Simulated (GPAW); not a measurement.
Records of electronic-structure calculations.

## Work function of 1T-VClI monolayer at several levels

The cell holds 3 atoms: 1 I, 1 V and 1 Cl. Cell: a = 3.900 Å, b = 3.900 Å, c = 20.908 Å, α = 90.0°, β = 90.0°, γ = 120.0°. Vacuum lies along c.

```yaml
method: GPAW, PAW setups; slab in vacuum (and 2 further levels or steps)
program: GPAW 26.7.0
settings_of_one_run: mode pw, cutoff 400 eV, PBE, k mesh (9, 9), fermi-dirac smearing, smearing width 0.05 eV, nbands 160, dipole on, probe 6.8 Å, vac 9 Å, collinear spin, starting moments 0 1 0 μB
cost: 9 runs, 41 min in all on 1 thread of Intel Xeon Platinum 8259CL at 2.50GHz (Skylake/Cascade Lake), shared host (the runs of this entry)
notes: The levels nearest the Fermi level on the mesh lie 1.16 eV apart, so the slab is gapped there: the smearing puts the Fermi level inside the gap, and from either face the ionisation energy is the work function plus 0.59 eV. Both are Kohn-Sham levels on the mesh, and semilocal gaps are too small, so the affinity tends to come out too large and the ionisation energy too small. Work functions of a gapped slab move with the place of the Fermi level in the gap; over the runs without a planted fault the highest filled level on the mesh lies 4.76 (lcao) to 5.33 eV (vdW-DF2) under the upper vacuum level. The relaxation of atoms and cell ran in a fully periodic cell without the dipole layer, so the atoms of this polar layer felt a small spurious field. One magnetic start was tried; another order may lie lower. The layer’s cell and atoms come from the relaxation; spin-orbit coupling and temperature are left out.
work_function_upper_and_lower_face_fermi_level_placed_in_the_gap_by_the_smearing: 4.256 and 3.685 eV
ionisation_energy_from_the_upper_face_highest_filled_level_on_the_mesh: 4.85 eV
electron_affinity_from_the_upper_face_lowest_empty_kohn_sham_level_on_the_mesh: 3.69 eV
dipole_along_the_normal: -0.0415 e Å
```

With plane waves and PBE the ionisation energy from the upper face is 4.85 eV and the Kohn-Sham electron affinity 3.69 eV. The two faces differ by 0.57 eV, the step that the slab's dipole makes (e p/(ε0 A) gives 0.57 eV), so the dipole layer is needed.

[Logs are printed without paths, hosts, clocks, repeated set-up lines and the standing remarks that a program may print on its own settings, such as how far it seeks lower states.]

[Hosts, paths, dates, database ids (printed as entryN), source tags and the programs' standing remarks are cut or masked in the printed files.]
